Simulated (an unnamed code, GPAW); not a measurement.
# Ballistic transport through CO in line between two Pb chains, from relaxation to T(E)

How well does CO in line between two Pb chains conduct once its atoms have relaxed, and how much do cheaper levels lose?

Program: GPAW 26.7.0 and the unnamed code. Level of theory: unnamed-code plane waves; relaxation of the junction with the lead ends held, in the first sound run; inputs show where later runs differ. Results are calculated unless marked as measured.

## (1) The starting structure

The cell holds 14 atoms: 12 Pb, 1 C and 1 O. Its edges and angles: a = 9.000 Å, b = 9.000 Å, c = 37.090 Å, α = 90.0°, β = 90.0°, γ = 90.0°. Regions: left lead, 6 atoms (6 Pb); channel, 2 atoms (1 C and 1 O); right lead, 6 atoms (6 Pb). Vacuum lies along a and b. The structure is stacked along c, and the current runs across the ab planes.

## (2) Relaxation

Transmission follows bond lengths closely, so the atoms between the held lead ends are relaxed first, from a slightly shaken start that lets symmetry break.

input.yaml

```yaml
crystal:
  lattice:
    - [9.0, 0.0, 0.0]
    - [0.0, 9.0, 0.0]
    - [0.0, 0.0, 37.0903]
  atoms:
    - { symbol: Pb, position: [0.5, 0.5, 0.0390937792] }
    - { symbol: Pb, position: [0.5, 0.5, 0.1172813377] }
    - { symbol: Pb, position: [0.5, 0.5, 0.1954688962] }
    - { symbol: Pb, position: [0.5, 0.5, 0.2736564547] }
    - { symbol: Pb, position: [0.5023183992, 0.4967350861, 0.3505713162] }
    - { symbol: Pb, position: [0.4902500981, 0.4988225595, 0.4310406816] }
    - { symbol: C, position: [0.5001102421, 0.5017061468, 0.4866743366] }
    - { symbol: O, position: [0.4970595138, 0.5088409557, 0.5164124516] }
    - { symbol: Pb, position: [0.5012451769, 0.5091319361, 0.5698760168] }
    - { symbol: Pb, position: [0.5003809817, 0.4982937349, 0.6484265642] }
    - { symbol: Pb, position: [0.5, 0.5, 0.7263435453] }
    - { symbol: Pb, position: [0.5, 0.5, 0.8045311038] }
    - { symbol: Pb, position: [0.5, 0.5, 0.8827186623] }
    - { symbol: Pb, position: [0.5, 0.5, 0.9609062208] }
kpoints:
  mp_grid: { grid: [1, 1, 2] }
hamiltonian:
  xc: pbe
scf:
  occupations: { method: fermi_dirac, width: 0.1 }
relax:
  f_tol: 0.03
  max_steps: 80
  constraints: [{ sites: [0, 1, 2, 3, 10, 11, 12, 13] }]
```

On the command line:

```bash
$ dft run input.yaml --threads 4 --pin off --max-ram 8192MiB --backend cpu --events-out ev --progress --plain --runs-dir out
```

Numbers of over 12 decimals in the logs are rounded to 6 here.

Log:

```text
Engine: dft, x86_64-unknown-linux-gnu
Pseudopotentials: kind: paw
Pseudopotential: Pb, paw, valence charge 14, recommended cutoff 420 eV (normal), Pb.paw
Pseudopotential: C, paw, valence charge 4, recommended cutoff 420 eV (normal), C.paw
Pseudopotential: O, paw, valence charge 6, recommended cutoff 420 eV (normal), O.paw
Functional definition: PBE
  parameter kappa = 0.804
  parameter beta = 0.066725
  exchange = pbe_x(kappa = kappa, mu = beta*pi^2/3)
  correlation = pbe_c(beta = beta)
Crystal: 14 atoms, lattice volume = 3004.314 Å³
Basis set: ecut = 420 eV, 58711 PW (Γ), exchange–correlation on 128×128×500 points (8 copies of the dense FFT grid, shifted against one another)
Bands: 107, of which v1, the nominal top of the filled ones, is band 89 counted from 1 (88 counted from 0)
Symmetry: 1 space group operations
Space group: P1 (ITA 1), of the structure as read, at distance tolerance 1.4e-4 Å
k-points: 2
Non-local potential: Pb, projectors of the file, l = 0: 2, l = 1: 2, l = 2: 2, l = 3: 2
Non-local potential: C, projectors of the file, l = 0: 2, l = 1: 2, l = 2: 1
Non-local potential: O, projectors of the file, l = 0: 2, l = 1: 2, l = 2: 1
PAW form: soft (Blöchl's): semilocal exchange-correlation on the pseudo side does not see the compensation charge
PAW one-centre angular grid: Pb, 590 points (default); XC on 64 Gauss nodes
PAW one-centre angular grid: C, 110 points (default); XC on 64 Gauss nodes
PAW one-centre angular grid: O, 110 points (default); XC on 64 Gauss nodes
Initial density: superposition of atomic densities (neutral atoms: chi_scale 0, normalization atom), corrected by the library's trained network
Initial wavefunctions: pseudopotential atomic-orbital guess
Functional: x = pbe(κ = 0.804, μ = 0.219515), c = pbe(β = 0.066725)
SCF iter   1: F=—  HF=-143675.745032 eV  |F-HF|=—  |Δ(HF+E_count)|=         —  Δρ=5.29e-3  dr2=1.44e1  ethr=1.77e-3  ⟨swp⟩=8.0  Hψ=994  notcnv=0
preconditioner: auto → LDOS  [metal: Δε(μ)=0.152 eV  Ē_g=4.757 eV  σ=0.100 eV  W_gap=0.36  n_scr=280 (ndim 8)  ℏωp=4.4 eV  f_vac=0.714  D(μ)=16.44/eV (n_scr^D=50)  β→1.0]
SCF iter   2: F=—  HF=-143675.119161 eV  |F-HF|=—  |Δ(HF+E_count)|=   6.26e-1  Δρ=2.28e-3  dr2=5.74e-1  ethr=1.77e-3  ⟨swp⟩=4.0  Hψ=392  notcnv=0
SCF iter   3: F=—  HF=-143675.095763 eV  |F-HF|=—  |Δ(HF+E_count)|=   2.34e-2  Δρ=1.11e-3  dr2=1.17e-1  ethr=3.23e-4  ⟨swp⟩=3.0  Hψ=469  notcnv=0
SCF iter   4: F=—  HF=-143675.083506 eV  |F-HF|=—  |Δ(HF+E_count)|=   1.23e-2  Δρ=3.17e-4  dr2=8.21e-3  ethr=6.57e-5  ⟨swp⟩=2.0  Hψ=426  notcnv=0
SCF iter   5: F=—  HF=-143675.083692 eV  |F-HF|=—  |Δ(HF+E_count)|=   1.86e-4  Δρ=1.16e-4  dr2=8.67e-4  ethr=4.61e-6  ⟨swp⟩=2.0  Hψ=358  notcnv=0
SCF iter   6: F=—  HF=-143675.083741 eV  |F-HF|=—  |Δ(HF+E_count)|=   4.99e-5  Δρ=3.41e-5  dr2=7.33e-5  ethr=4.87e-7  ⟨swp⟩=2.0  Hψ=376  notcnv=0
SCF iter   7: F=-143675.083738 eV  HF=-143675.083744 eV  |F-HF|=5.54e-6  |Δ(HF+E_count)|=   2.35e-6  Δρ=1.06e-5  dr2=1.08e-5  ethr=1.26e-8  ⟨swp⟩=6.0  Hψ=852  notcnv=0
SCF 1 converged in 7 iterations: F = -143675.083738 eV  dr2 = 1.08e-5
  greatest PAW one-centre occupation: 0.981 electrons in one spin orbital (limit 2), on the Pb atom at site 8 (counted from 0), in its partial waves of l = 2
relax step   1: F+E_penalty+E_count = -143675.08373831 eV  Δ(F+E_penalty+E_count) = +0.000e0 eV  max|allowed force component| = 9.821e0 eV/Å  Δτ_max = 0.0000 Å  (7 SCF iters, dr2 threshold 2.25e-5 eV, accepted)
Initial density: handed on by an earlier stage of this run
Initial wavefunctions: those handed on with the density
iter 1 solved again at ethr=3.17e-4 eV; its pass at ethr=3.10e-3 eV (dr2=5.65e-1 eV) is discarded
SCF iter   1: F=—  HF=-143676.486769 eV  |F-HF|=—  |Δ(HF+E_count)|=         —  Δρ=3.80e-3  dr2=5.70e-1  ethr=3.17e-4  ⟨swp⟩=1.0  Hψ=981  notcnv=0
preconditioner: auto → LDOS  [metal: Δε(μ)=0.176 eV  Ē_g=4.483 eV  σ=0.100 eV  W_gap=0.41  n_scr=280 (ndim 8)  ℏωp=4.3 eV  f_vac=0.710  D(μ)=16.18/eV (n_scr^D=46)  β→1.0]
SCF iter   2: F=—  HF=-143676.389915 eV  |F-HF|=—  |Δ(HF+E_count)|=   9.69e-2  Δρ=1.51e-3  dr2=7.99e-2  ethr=3.17e-4  ⟨swp⟩=3.0  Hψ=430  notcnv=0
SCF iter   3: F=—  HF=-143676.383049 eV  |F-HF|=—  |Δ(HF+E_count)|=   6.87e-3  Δρ=5.20e-4  dr2=1.23e-2  ethr=4.49e-5  ⟨swp⟩=2.0  Hψ=462  notcnv=0
SCF iter   4: F=—  HF=-143676.380535 eV  |F-HF|=—  |Δ(HF+E_count)|=   2.51e-3  Δρ=1.83e-4  dr2=1.90e-3  ethr=6.92e-6  ⟨swp⟩=2.0  Hψ=390  notcnv=0
SCF iter   5: F=—  HF=-143676.380640 eV  |F-HF|=—  |Δ(HF+E_count)|=   1.04e-4  Δρ=5.87e-5  dr2=1.89e-4  ethr=1.07e-6  ⟨swp⟩=2.0  Hψ=379  notcnv=0
SCF iter   6: F=-143676.380658 eV  HF=-143676.380668 eV  |F-HF|=9.46e-6  |Δ(HF+E_count)|=   2.84e-5  Δρ=1.84e-5  dr2=2.07e-5  ethr=5.62e-8  ⟨swp⟩=4.0  Hψ=885  notcnv=0
SCF 2 converged in 6 iterations: F = -143676.380658 eV  dr2 = 2.07e-5
  greatest PAW one-centre occupation: 0.982 electrons in one spin orbital (limit 2), on the Pb atom at site 8 (counted from 0), in its partial waves of l = 2
relax step   2: F+E_penalty+E_count = -143676.38065849 eV  Δ(F+E_penalty+E_count) = -1.297e0 eV  max|allowed force component| = 1.939e0 eV/Å  Δτ_max = 0.1972 Å  (6 SCF iters, dr2 threshold 1.00e-4 eV, accepted)
iter 1 solved again at ethr=3.76e-4 eV; its pass at ethr=3.10e-3 eV (dr2=6.70e-1 eV) is discarded
SCF iter   1: F=—  HF=-143676.756937 eV  |F-HF|=—  |Δ(HF+E_count)|=         —  Δρ=2.80e-3  dr2=6.59e-1  ethr=3.76e-4  ⟨swp⟩=2.0  Hψ=980  notcnv=0
preconditioner: auto → LDOS  [metal: Δε(μ)=0.123 eV  Ē_g=4.490 eV  σ=0.100 eV  W_gap=0.30  n_scr=280 (ndim 8)  ℏωp=4.3 eV  f_vac=0.711  D(μ)=15.58/eV (n_scr^D=38)  β→1.0]
SCF iter   2: F=—  HF=-143676.708470 eV  |F-HF|=—  |Δ(HF+E_count)|=   4.85e-2  Δρ=9.63e-4  dr2=5.77e-2  ethr=3.70e-4  ⟨swp⟩=4.0  Hψ=420  notcnv=0
SCF iter   3: F=—  HF=-143676.705681 eV  |F-HF|=—  |Δ(HF+E_count)|=   2.79e-3  Δρ=4.52e-4  dr2=1.49e-2  ethr=3.24e-5  ⟨swp⟩=2.0  Hψ=428  notcnv=0
SCF iter   4: F=—  HF=-143676.704207 eV  |F-HF|=—  |Δ(HF+E_count)|=   1.47e-3  Δρ=1.98e-4  dr2=2.56e-3  ethr=8.39e-6  ⟨swp⟩=2.0  Hψ=366  notcnv=0
SCF iter   5: F=—  HF=-143676.704091 eV  |F-HF|=—  |Δ(HF+E_count)|=   1.15e-4  Δρ=6.52e-5  dr2=3.07e-4  ethr=1.44e-6  ⟨swp⟩=2.0  Hψ=226  notcnv=0
SCF iter   6: F=-143676.704095 eV  HF=-143676.704104 eV  |F-HF|=8.66e-6  |Δ(HF+E_count)|=   1.27e-5  Δρ=1.76e-5  dr2=1.79e-5  ethr=5.62e-8  ⟨swp⟩=4.0  Hψ=879  notcnv=0
SCF 3 converged in 6 iterations: F = -143676.704095 eV  dr2 = 1.79e-5
relax step   3: F+E_penalty+E_count = -143676.70409514 eV  Δ(F+E_penalty+E_count) = -3.234e-1 eV  max|allowed force component| = 1.835e0 eV/Å  Δτ_max = 0.1943 Å  (6 SCF iters, dr2 threshold 1.00e-4 eV, accepted)
[...]
relax step  21: F+E_penalty+E_count = -143679.52501550 eV  Δ(F+E_penalty+E_count) = -1.192e-1 eV  max|allowed force component| = 4.735e-1 eV/Å  Δτ_max = 0.1951 Å  (5 SCF iters, dr2 threshold 1.00e-4 eV, accepted)
relax step  22: F+E_penalty+E_count = -143679.65029350 eV  Δ(F+E_penalty+E_count) = -1.253e-1 eV  max|allowed force component| = 5.085e-1 eV/Å  Δτ_max = 0.1948 Å  (5 SCF iters, dr2 threshold 1.00e-4 eV, accepted)
relax step  23: F+E_penalty+E_count = -143679.78160988 eV  Δ(F+E_penalty+E_count) = -1.313e-1 eV  max|allowed force component| = 4.929e-1 eV/Å  Δτ_max = 0.1949 Å  (6 SCF iters, dr2 threshold 1.00e-4 eV, accepted)
relax step  24: F+E_penalty+E_count = -143679.89243572 eV  Δ(F+E_penalty+E_count) = -1.108e-1 eV  max|allowed force component| = 3.207e-1 eV/Å  Δτ_max = 0.1950 Å  (6 SCF iters, dr2 threshold 1.00e-4 eV, accepted)
relax step  25: F+E_penalty+E_count = -143679.95005053 eV  Δ(F+E_penalty+E_count) = -5.761e-2 eV  max|allowed force component| = 4.176e-1 eV/Å  Δτ_max = 0.1950 Å  (6 SCF iters, dr2 threshold 4.35e-5 eV, accepted)
relax step  26: F+E_penalty+E_count = -143680.02877984 eV  Δ(F+E_penalty+E_count) = -7.873e-2 eV  max|allowed force component| = 2.603e-1 eV/Å  Δτ_max = 0.1948 Å  (6 SCF iters, dr2 threshold 7.38e-5 eV, accepted)
relax step  27: F+E_penalty+E_count = -143680.10368855 eV  Δ(F+E_penalty+E_count) = -7.491e-2 eV  max|allowed force component| = 1.643e-1 eV/Å  Δτ_max = 0.1949 Å  (6 SCF iters, dr2 threshold 2.63e-5 eV, accepted)
relax step  28: F+E_penalty+E_count = -143680.16909427 eV  Δ(F+E_penalty+E_count) = -6.541e-2 eV  max|allowed force component| = 1.326e-1 eV/Å  Δτ_max = 0.1949 Å  (6 SCF iters, dr2 threshold 1.05e-5 eV, accepted)
relax step  29: F+E_penalty+E_count = -143680.23659384 eV  Δ(F+E_penalty+E_count) = -6.750e-2 eV  max|allowed force component| = 4.067e-1 eV/Å  Δτ_max = 0.1949 Å  (6 SCF iters, dr2 threshold 7.00e-6 eV, accepted)
relax step  30: F+E_penalty+E_count = -143680.29090361 eV  Δ(F+E_penalty+E_count) = -5.431e-2 eV  max|allowed force component| = 5.380e-1 eV/Å  Δτ_max = 0.1951 Å  (5 SCF iters, dr2 threshold 1.00e-4 eV, accepted)
relax step  31: F+E_penalty+E_count = -143680.35740268 eV  Δ(F+E_penalty+E_count) = -6.650e-2 eV  max|allowed force component| = 3.183e-1 eV/Å  Δτ_max = 0.2000 Å  (5 SCF iters, dr2 threshold 1.00e-4 eV, accepted)
relax step  32: F+E_penalty+E_count = -143680.34976177 eV  Δ(F+E_penalty+E_count) = +7.641e-3 eV  max|allowed force component| = 2.048e0 eV/Å  Δτ_max = 0.1947 Å  (6 SCF iters, dr2 threshold 3.55e-5 eV, rejected (line search))
relax step  33: F+E_penalty+E_count = -143680.38033295 eV  Δ(F+E_penalty+E_count) = -2.293e-2 eV  max|allowed force component| = 1.422e-1 eV/Å  Δτ_max = 0.0974 Å  (8 SCF iters, accepted)
relax step  34: F+E_penalty+E_count = -143680.38732116 eV  Δ(F+E_penalty+E_count) = -6.988e-3 eV  max|allowed force component| = 3.628e-2 eV/Å  Δτ_max = 0.0466 Å  (6 SCF iters, dr2 threshold 4.03e-6 eV, accepted)
relax step  35: F+E_penalty+E_count = -143680.38774553 eV  Δ(F+E_penalty+E_count) = -4.244e-4 eV  max|allowed force component| = 4.046e-3 eV/Å  Δτ_max = 0.0379 Å  (7 SCF iters, accepted)
relax step  36: F+E_penalty+E_count = -143680.38798105 eV  Δ(F+E_penalty+E_count) = -2.355e-4 eV  max|allowed force component| = 2.707e-2 eV/Å  Δτ_max = 0.0642 Å  (8 SCF iters, accepted)
relax step  37: F+E_penalty+E_count = -143680.38742475 eV  Δ(F+E_penalty+E_count) = +5.563e-4 eV  max|allowed force component| = 4.621e-2 eV/Å  Δτ_max = 0.1160 Å  (8 SCF iters, rejected (line search))
relax step  38: F+E_penalty+E_count = -143680.38820987 eV  Δ(F+E_penalty+E_count) = -2.288e-4 eV  max|allowed force component| = 2.925e-2 eV/Å  Δτ_max = 0.0572 Å  (8 SCF iters, accepted)
SCF iter   1: F=—  HF=-143680.389520 eV  |F-HF|=—  |Δ(HF+E_count)|=         —  Δρ=5.06e-4  dr2=5.15e-3  ethr=2.95e-5  ⟨swp⟩=4.0  Hψ=534  notcnv=0
preconditioner: auto → LDOS  [insulator: Δε(μ)=0.359 eV  Ē_g=5.083 eV  σ=0.100 eV  W_gap=0.71  n_scr=280 (ndim 8)  ℏωp=4.5 eV  f_vac=0.711  D(μ)=11.42/eV (n_scr^D=28)  ε∞_Penn≈1.8  β→1.0]
SCF iter   2: F=—  HF=-143680.388757 eV  |F-HF|=—  |Δ(HF+E_count)|=   7.63e-4  Δρ=2.59e-4  dr2=2.15e-3  ethr=2.89e-6  ⟨swp⟩=3.0  Hψ=428  notcnv=0
SCF iter   3: F=—  HF=-143680.388207 eV  |F-HF|=—  |Δ(HF+E_count)|=   5.50e-4  Δρ=4.17e-5  dr2=1.15e-4  ethr=1.21e-6  ⟨swp⟩=2.0  Hψ=392  notcnv=0
SCF iter   4: F=—  HF=-143680.388216 eV  |F-HF|=—  |Δ(HF+E_count)|=   8.49e-6  Δρ=1.80e-5  dr2=1.48e-5  ethr=6.48e-8  ⟨swp⟩=2.0  Hψ=334  notcnv=0
SCF iter   5: F=—  HF=-143680.388380 eV  |F-HF|=—  |Δ(HF+E_count)|=   1.64e-4  Δρ=6.28e-6  dr2=2.61e-6  ethr=8.30e-9  ⟨swp⟩=2.0  Hψ=338  notcnv=0
SCF iter   6: F=—  HF=-143680.388381 eV  |F-HF|=—  |Δ(HF+E_count)|=   6.57e-7  Δρ=2.95e-6  dr2=7.86e-7  ethr=1.47e-9  ⟨swp⟩=2.0  Hψ=390  notcnv=0
SCF iter   7: F=-143680.388381 eV  HF=-143680.388381 eV  |F-HF|=7.80e-9  |Δ(HF+E_count)|=   1.33e-8  Δρ=9.18e-7  dr2=3.44e-8  ethr=5.62e-11  ⟨swp⟩=4.0  Hψ=994  notcnv=0
SCF 39 converged in 7 iterations: F = -143680.388381 eV  dr2 = 3.44e-8
relax step  39: F+E_penalty+E_count = -143680.38838091 eV  Δ(F+E_penalty+E_count) = -1.710e-4 eV  max|allowed force component| = 2.533e-2 eV/Å  Δτ_max = 0.0479 Å  (7 SCF iters, accepted)
SCF converged after 7 iterations
Free energy (F): -143680.388381 eV
Harris-Foulkes:  -143680.388381 eV  (|F-HF|=7.80e-9)
Internal energy: -143679.981465 eV  (E = F + TS)
E sigma→0 (E₀):  -143680.184923 eV
Entropy (-TS):   -0.406916 eV (-29.065 meV/atom)
Fermi energy:    -2.201271 eV
--- Per-component energies (eV) ---
  E_band       = -2742.307947
  E_kinetic    = 3714.277880
  E_local      = -39016.341919  (includes V_loc(G=0)·N_el)
  E_nonlocal   = 4271.145742
  E_hartree    = 17035.113895
  E_xc         = -2747.611659
  E_vxc        = -1711.108107  (∫ρ·V_xc dr)
  E_paw        = -125130.323700  (= ΣΔE_a)
  E_vpaw       = -4070.513778  (= ΣTr[D̂ρ^β])
  E_aug_tail   = 0.003020  (compensation charges beyond the density's cutoff)
  E_ewald      = -1806.244724
  E_smearing   = -0.406916  (= −TS)
  E_closure    = -0.000000  (closes the sum)
  Σ components = -143680.388381   (vs F -143680.388381, Δ=0.00e0)
--- Forces (eV/Å), atoms counted from 1 ---
  atom   1  Pb     0.00024980    -0.00028725     0.07106661
  atom   2  Pb    -0.00019390    -0.00018454    -0.01348340
  atom   3  Pb     0.00015122    -0.00043835    -0.73755072
  atom   4  Pb    -0.00098296     0.00044585     0.66819682
  atom   5  Pb    -0.00692356     0.00454093     0.00142813
  atom   6  Pb     0.00956808     0.00394166     0.00171441
  atom   7  C     -0.00223103    -0.01920196     0.02040171
  atom   8  O      0.00056670     0.01087183    -0.02532552
  atom   9  Pb     0.00019822    -0.00485587     0.00250415
  atom  10  Pb    -0.00070266     0.00961462     0.00995742
  atom  11  Pb     0.00044969    -0.00288742     0.09486647
  atom  12  Pb     0.00008599    -0.00183096    -0.26683266
  atom  13  Pb     0.00045176     0.00036606     0.11869697
  atom  14  Pb    -0.00066806    -0.00026959     0.05436562
  max |Σ_I F_I| component: 1.75e-4 eV/Å
--- Relaxed structure (39 steps of the walk, 37 accepted, 0 SCFs on fresh bases) ---
  F+E_penalty+E_count = -143680.38838091 eV   max|allowed force component| = 2.533e-2 eV/Å
  atoms:
    - { symbol: Pb, position: [0.5, 0.5, 0.0390937792] }
    - { symbol: Pb, position: [0.5, 0.5, 0.1172813377] }
    - { symbol: Pb, position: [0.5, 0.5, 0.1954688962] }
    - { symbol: Pb, position: [0.5, 0.5, 0.2736564547] }
    - { symbol: Pb, position: [0.679029, 0.497127, 0.341427] }
    - { symbol: Pb, position: [0.320353, 0.497301, 0.341342] }
    - { symbol: C, position: [0.499570, 0.495640, 0.391847] }
    - { symbol: O, position: [0.499396, 0.493221, 0.423381] }
    - { symbol: Pb, position: [0.503078, 0.672857, 0.658356] }
    - { symbol: Pb, position: [0.503250, 0.322906, 0.658789] }
    - { symbol: Pb, position: [0.5, 0.5, 0.7263435453] }
    - { symbol: Pb, position: [0.5, 0.5, 0.8045311038] }
    - { symbol: Pb, position: [0.5, 0.5, 0.8827186623] }
    - { symbol: Pb, position: [0.5, 0.5, 0.9609062208] }
```

It took 4 min on 4 threads of Intel Xeon Platinum 8375C at 2.90GHz (Ice Lake), shared host; peak memory 3.7 GiB; 15 min of CPU time.

The steps of the relaxation (22 of 39):

```tsv
step	energy less that of the first step (eV)	largest force component (eV/Å)
1	0.0000	9.8209
3	-1.6204	1.8348
5	-2.1022	1.2279
6	-2.3688	1.0611
8	-2.8471	0.4071
10	-3.2227	0.3615
12	-3.4696	1.7703
14	-3.7024	0.2073
15	-3.8056	0.2412
17	-3.9945	0.2956
19	-4.2112	0.4382
21	-4.4413	0.4735
23	-4.6979	0.4929
25	-4.8663	0.4176
26	-4.9450	0.2603
28	-5.0854	0.1326
30	-5.2072	0.5380
32	-5.2660	2.0478
34	-5.3036	0.0363
35	-5.3040	0.0040
37	-5.3037	0.0462
39	-5.3046	0.0253
```

Relaxation steps 32, 37 were tried and not accepted.

The atoms that moved most (Å):

```tsv
atom	dx	dy	dz	length
Pb6	-1.529	-0.014	-3.327	3.662
Pb9	0.016	1.474	3.282	3.597
C7	-0.005	-0.055	-3.517	3.518
O8	0.021	-0.141	-3.451	3.454
Pb5	1.590	0.004	-0.339	1.626
Pb10	0.026	-1.578	0.384	1.625
```

This step gave:

* free energy: -143680.3884 eV
* smearing term TS: 0.4069 eV
* symmetry operations: 1

The relaxation lowered the energy of the cell by 5.30 eV.

(Part 1 of 3 ends here.)

[Logs are printed without paths, hosts, clocks, repeated set-up lines and the standing remarks that a program may print on its own settings, such as how far it seeks lower states.]

[Hosts, paths, dates, database ids (printed as entryN), source tags and the programs' standing remarks are cut or masked in the printed files.]
